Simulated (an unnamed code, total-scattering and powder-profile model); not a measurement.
## The PDF of Sr2CrS4

Space group I4/mmm (no. 139), a = 4.4782 Å, c = 15.0578 Å.

```csv
site,atom,x,y,z
4e,Sr,0,0,0.3553
2a,Cr,0,0,0
4e,S,0,0,0.1625
4c,S,1/2,0,0
```

A made-up structure: cell and coordinates come from a PBEsol relaxation of a made-up starting structure.

G(r) = 4πr[ρ(r) − ρ₀] is calculated in real space: each pair gives a Gaussian of variance (Ui + Uj)(1 − δ₂/r² + Qbroad²r²) and weight bi bj/⟨b⟩², damped by exp(−(Qdamp r)²/2) and cut at Qmax. Settings: neutron weights, Uiso Sr 0.0054, Cr 0.0057, S 0.0068 Å², Qmax 30 Å⁻¹, Qdamp 0.01 Å⁻¹, Qbroad 0 Å⁻¹, δ₂ 0 Å², r up to 10.0 Å.

Q: Where are the maxima of G(r), and which pairs make the first ones?

| maximum (Å) | G (Å⁻²) | heaviest pairs near it |
| --- | --- | --- |
| 2.25 | -0.1 | Cr–S 2.239 Å, 4 per Cr on average |
| 3.16 | 5.1 | Sr–S 3.124 to 3.178 Å, 8 per Sr on average; S–S 3.167 Å, 2 per S on average |
| 3.84 | 1.1 | Sr–Cr 3.844 Å, 4 per Sr on average |

Weights bi bj/⟨b⟩² an atom pair: Sr–Sr 2.86, Sr–Cr 1.48, Sr–S 1.16, Cr–Cr 0.77, Cr–S 0.60, S–S 0.47.

Further pairs under 3.3 Å, not among the heaviest above: Cr–S 2.446 Å, 2 per Cr; Sr–S 2.904 Å, 1 per Sr.

Maxima of clear prominence from the shortest distance on, r in Å (G in Å⁻²): 2.25 (-0.1), 3.16 (5.1), 3.84 (1.1), 4.47 (4.5), 5.48 (3.7), 6.29 (0.8), 7.06 (4.2), 7.35 (2.2), 7.74 (1.0), 8.39 (2.7), 8.98 (-1.1), 9.56 (1.3).

r (Å), G (Å⁻²) and a bar:
```
     0.90      -0.53 #########
     1.05      -0.61 #########
     1.20      -0.70 #########
     1.35      -0.79 #########
     1.50      -0.87 ########
     1.65      -0.96 ########
     1.80      -1.05 ########
     1.95      -1.10 #######
     2.10      -0.71 #########
     2.25      -0.12 ###########
     2.40      -0.55 #########
     2.55      -1.13 #######
     2.70      -1.38 ######
     2.85      -0.74 #########
     3.00       1.51 #################
     3.15       5.11 ##############################
     3.30       1.97 ###################
     3.45      -1.22 #######
     3.60      -1.80 #####
     3.75       0.07 ############
     3.90       0.69 ##############
     4.05      -1.49 ######
     4.20      -1.64 #####
     4.35       1.44 #################
     4.50       4.31 ###########################
     4.65      -0.84 ########
     4.80      -2.45 ##
     4.95      -1.55 ######
     5.10      -1.07 #######
     5.25      -0.24 ###########
     5.40       3.00 ######################
     5.55       3.26 #######################
     5.70       0.35 #############
     5.85      -1.28 #######
     6.00      -2.21 ###
     6.15      -1.35 ######
     6.30       0.81 ##############
     6.45      -1.79 #####
     6.60      -3.05 
     6.75      -2.29 ###
     6.90       0.55 #############
     7.05       4.16 ###########################
     7.20       2.12 ###################
     7.35       2.17 ###################
     7.50      -0.14 ###########
     7.65      -0.09 ###########
     7.80       0.36 #############
     7.95      -2.32 ###
     8.10       0.16 ############
     8.25       2.28 ####################
     8.40       2.66 #####################
     8.55       0.62 ##############
     8.70      -2.09 ####
     8.85      -2.26 ###
     9.00      -1.15 #######
     9.15      -3.13 
     9.30      -2.84 #
     9.45       0.31 #############
     9.60       1.23 ################
     9.75      -0.29 ##########
     9.90       0.74 ##############
```

Partial contributions at the maxima (each with its share of the baseline):

| r (Å) | Sr-Sr | Sr-Cr | Sr-S | Cr-Cr | Cr-S | S-S |
| --- | --- | --- | --- | --- | --- | --- |
| 2.25 | -0.3 | -0.2 | -0.5 | 0.0 | 1.1 | -0.2 |
| 3.15 | -0.4 | -0.2 | 5.3 | 0.0 | -0.2 | 0.7 |
| 3.85 | -0.5 | 3.0 | -0.8 | 0.0 | -0.2 | -0.3 |
| 4.45 | 5.2 | -0.3 | -1.0 | 0.3 | -0.3 | 0.4 |
| 5.50 | -0.8 | -0.2 | 3.8 | -0.1 | -0.3 | 1.2 |
| 6.30 | 2.8 | -0.4 | -1.4 | 0.2 | -0.3 | 0.0 |
| 7.05 | -1.0 | 1.0 | 3.5 | -0.1 | -0.3 | 1.0 |
| 7.35 | -1.0 | 2.4 | 1.4 | -0.1 | -0.4 | -0.2 |
| 7.75 | 3.5 | -0.5 | -1.4 | -0.1 | 0.0 | -0.5 |
| 8.40 | -0.9 | 0.3 | 3.1 | 0.0 | -0.4 | 0.6 |
| 9.00 | 0.1 | -0.6 | -0.9 | 0.1 | 0.6 | -0.4 |
| 9.55 | -1.3 | -0.3 | 2.7 | -0.1 | -0.5 | 0.9 |

Run time: 1.7 min on 4 threads of Arm Neoverse V1, shared host (unnamed code, cell relaxation, PBEsol, spin-polarised, Sr2CrS4, 7 atoms, k-mesh 8×8×8, cutoff 420 eV).

[Logs are printed without paths, hosts, clocks, repeated set-up lines and the standing remarks that a program may print on its own settings, such as how far it seeks lower states.]

[A formula made up here can match a known compound.]
